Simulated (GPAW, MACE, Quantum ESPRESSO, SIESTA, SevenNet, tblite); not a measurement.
# Zr in place of Ti in random rock-salt alloy of NbC and TiC (64 atoms): do the methods agree on the site?

Aim: compare the energies of Zr in place of Ti at unlike sites of random rock-salt alloy of NbC and TiC (64 atoms), with plane waves as the reference.

Results are calculated, not measured.

## (1) The cell

The cell holds 64 atoms (24 Nb, 32 C and 8 Ti), with edges of 8.87, 8.87 and 8.87 Å. Recipe: rock-salt NbC, 2 x 2 x 2 conventional cells, 8 of 32 Nb sites given to Ti at random (x = 0.250), lattice by Vegard's rule (a = 4.434 Å); not relaxed, displaced by a Gaussian of 0.02 Å. Then the atoms were relaxed with MACE MPA-0 medium in the fixed cell.

## (2) The reference input

Quantum ESPRESSO 7.5: Kohn-Sham DFT, PBE, SSSP efficiency 1.3.0 pseudopotentials, plane waves. Its input, pw.in, for the unchanged cell:

```
&control
  calculation = 'scf'
  pseudo_dir = './pseudo'
  outdir = './tmp'
  disk_io = 'none'
  tprnfor = .true.
  tstress = .true.
/
&system
  ibrav = 0
  nat = 64
  ntyp = 3
  ecutwfc = 60
  ecutrho = 480
  nosym = .true.
  occupations = 'smearing'
  smearing = 'fd'
  degauss = 0.003675
/
&electrons
  conv_thr = 3.2e-07
  electron_maxstep = 100
  mixing_beta = 0.2
  mixing_mode = 'local-TF'
  diagonalization = 'david'
/
ATOMIC_SPECIES
Nb 92.906 Nb.upf
C 12.011 C.upf
Ti 47.867 Ti.upf
CELL_PARAMETERS angstrom
8.86900 0.00000 0.00000
0.00000 8.86900 0.00000
0.00000 0.00000 8.86900
ATOMIC_POSITIONS crystal
Nb 0.99931 0.99877 0.99890
C 0.25071 0.99994 0.99946
Nb 0.99915 0.25059 0.25061
C 0.25386 0.25032 0.25015
[... 58 atom lines left out ...]
Nb 0.74875 0.75071 0.50077
C 0.50090 0.75299 0.49997
K_POINTS gamma
```

```console
$ OMP_NUM_THREADS=1 mpirun -np 2 pw.x -in pw.in > output.txt
```

The job ended after 5.9 min (2 MPI ranks of AMD EPYC 7R43, shared host; peak memory 2.2 GiB; 12 min of CPU time).

It converged with an r.m.s. force component of 0.21 eV/Å and a pressure of 1.8 GPa.

## (3) Levels of theory

The levels share the cells and solve them as single points, though not every level runs every cell. CPU time is summed over a level's finished runs, on a host shared with the other runs, so it is rough; the force column is the median over cells of the r.m.s. difference of force components from the reference.

| level | basis or training data | k-points | runs finished | CPU time | peak memory (GiB) | force difference (meV/Å) |
| --- | --- | --- | --- | --- | --- | --- |
| QE, PBE | plane waves, SSSP efficiency, 60/480 Ry | Γ | 4 of 4 | 51 min | 2.2 | reference |
| SIESTA DZP, PBE | DZP orbitals, shift 0.01 Ry, mesh 500 Ry | Γ | 3 of 3 | - | - | 81 |
| MACE MPA-0 medium | trained on PBE(+U) plane-wave data | - | 4 of 4 | - | - | 212 |
| SevenNet l3i5 | trained on PBE(+U) plane-wave data | - | 4 of 4 | - | - | 319 |

Runs without a converged result: tblite GFN1-xTB, 3 single points (not converged); GPAW dzp, PBE, 3 single points (cut at the time limit). A level enters a table below only where it finished every cell that the table needs.

The reference's own r.m.s. force component runs from 207 to 218 meV/Å over these cells. MACE MPA-0 medium relaxed the atoms, so in the cells that it relaxed its own forces are small, and its entry isn't an independent test there.

## (4) The sites

Each changed cell was relaxed with MACE MPA-0 medium before the single points. Neighbours are the site's nearest atoms before the change.

```csv
site,nearest atoms,their mean distance (Å),atoms within 6 Å,largest move on relaxing (Å),longest force left in the reference (eV/Å)
Ti27,C6,2.20,80,0.07,0.78
Ti59,C6,2.21,80,0.07,0.68
Ti41,C6,2.19,80,0.06,0.76
```

## (5) Site energies

All changed cells hold the same atoms, so within one level their energies compare with no chemical potential. Energies in eV, less that of Ti27, the reference's cheapest site; the last column is the largest deviation from the reference once each row's mean is taken off.

```csv
level,Ti27,Ti59,Ti41,cheapest,largest deviation
"QE, PBE",0.00,0.04,0.06,Ti27,-
"SIESTA DZP, PBE",0.00,0.00,0.06,Ti59,0.03
MACE MPA-0 medium,0.00,-0.10,0.03,Ti59,0.08
SevenNet l3i5,0.00,-0.04,0.00,Ti59,0.05
```

## (6) What came out

In the reference the cheapest site is Ti27 (C6) and the dearest Ti41 (C6), 0.061 eV higher, a spread too small to rank at these residual forces. SIESTA DZP, PBE follows the reference most closely (0.03 eV at worst) and MACE MPA-0 medium least (0.08 eV). The other programs at PBE deviate by 0.03 eV at most, the learned potentials by 0.05 to 0.08 eV.

**Limits.** The geometries are those of MACE MPA-0 medium; forces of up to 0.78 eV/Å remain in the reference, so relaxing in DFT would lower the energies, by amounts that can differ from site to site and can change the order. For MACE MPA-0 medium alone these are relaxed energies. Defects interact with their periodic images. Only 3 of the 8 Ti sites are compared. Learned potentials don't solve for electrons, so the charge or spin state of a defect can't be set in them. The reference samples only Γ, in a cell whose shortest periodic width is 9 Å. The reference isn't exact: its cutoffs and mesh weren't converged further here. SIESTA's automatically made basis is far from complete, and its potentials were converted by us (checked for H, C, O, Si, Ge and Ca alone). The learned potentials mimic data converged in k, so the sampling error of the reference's coarse mesh counts against them here, while programs on the same mesh share it. Spin–orbit coupling is left out. The reference has no spin polarisation, so local moments can't form. Where levels are smeared, the DFT runs use Fermi–Dirac occupations at 580 K (0.05 eV), and energies are free energies.

[Logs are printed without paths, hosts, clocks, repeated set-up lines and the standing remarks that a program may print on its own settings, such as how far it seeks lower states.]

[Hosts, paths, dates, database ids (printed as entryN), source tags and the programs' standing remarks are cut or masked in the printed files.]
